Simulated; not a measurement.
# SrZrO3 (model cell, started as cubic perovskite with Zr in the octahedra), mode at q = (-0.5, -0.5, -0.5) of 194.6i cm⁻¹, pattern of space group no. 74: energy from the parent against largest atomic shift, fitted and tested on a withheld row

System: SrZrO3 (model cell, started as cubic perovskite with Zr in the octahedra), mode at q = (-0.5, -0.5, -0.5) of 194.6i cm⁻¹, pattern of space group no. 74, 2 Sr, 2 Zr and 6 O in the cell. Cell as run: a = 5.792, b = 5.792, c = 5.792 Å, angles 90.0, 60.0, 60.0°, 10 atoms. From the study “SrZrO3 (model cell, started as cubic perovskite with Zr in the octahedra): following an unstable mode”.

Method: DFT LDA, scalar-relativistic, plane waves, PAW; PAW set soft_1. Settings shared by all rows: cutoff 420 eV. Each path keeps the symmetry of its pattern, so a lower phase may lie along a pattern not tried. The starting cell was built on a prototype and not taken from a measurement, so the phase need not exist.

Computed values, one withheld:

| largest atomic shift (Å) | energy from the parent (meV/atom) |
| --- | --- |
| 0 | 0.00 |
| 0.04 | -0.71 |
| 0.08 | -2.81 |
| 0.14 | -8.32 |
| 0.22 | -19.11 |
| 0.32 | ? |
| 0.45 | -49.75 |
| 0.6 | -37.87 |

Fit the rows given and predict the energy from the parent at largest atomic shift = 0.32 Å.

**Law.** Measured from the parent, where it is zero, the energy is expanded in even powers of the amplitude, as for a mode whose two signs are alike. In symbols, E = c2 u² + c4 u⁴ + c6 u⁶, with energy from the parent in meV/atom.

**Fit.** Least squares on 6 rows gives c2 = -444.242, c4 = 1030.42 and c6 = -246.162.

| largest atomic shift (Å) | computed | fit | computed − fit |
| --- | --- | --- | --- |
| 0.04 | -0.71 | -0.708 | -0.002 |
| 0.08 | -2.81 | -2.801 | -0.009 |
| 0.14 | -8.32 | -8.313 | -0.007 |
| 0.22 | -19.11 | -19.115 | 0.005 |
| 0.45 | -49.75 | -49.749 | -0.001 |
| 0.6 | -37.87 | -37.870 | 0.000 |

The quadratic term is negative, so the parent is unstable along this mode; the fit's minimum lies at u = 0.485 Å, 50.7 meV/atom down.

**Prediction.** At largest atomic shift = 0.32 Å the law predicts -34.950 meV/atom. The computed value is -34.90 meV/atom, 0.050 above the prediction (0.1 % of it). The row lies between fitted rows, so this is an interpolation. The miss is 9.6 times the rms residual of the fit, 0.005.

Measured cost of this study's runs, whether or not they are used above (LDA, SrZrO3, cutoff 420 eV), all on 4 threads of Intel Xeon 6975P-C (Granite Rapids), shared host:

| run | atoms | k-mesh | q-mesh | runs | wall time |
| --- | --- | --- | --- | --- | --- |
| SCF | 5 | 4×4×4 | – | 1 | 1.1 s |
| cell relaxation | 5 | 6×6×6 | – | 1 | 2.6 s |
| cell relaxation | 5 | 8×8×8 | – | 1 | 1.3 s |
| DFPT phonons | 5 | 8×8×8 | – | 1 | 24 s |
| DFPT phonons | 5 | 8×8×8 | 4×4×4 | 1 | 4.6 min |
| SCF | 10 | 6×6×6 | – | 24 | 1 to 3 s each |
| cell relaxation | 10 | 6×6×6 | – | 4 | 3.7 to 16 s each |
| DFPT phonons | 10 | 6×6×6 | – | 2 | 2 to 2.4 min each |

[Hosts, paths, dates, database ids (printed as entryN), source tags and the programs' standing remarks are cut or masked in the printed files.]
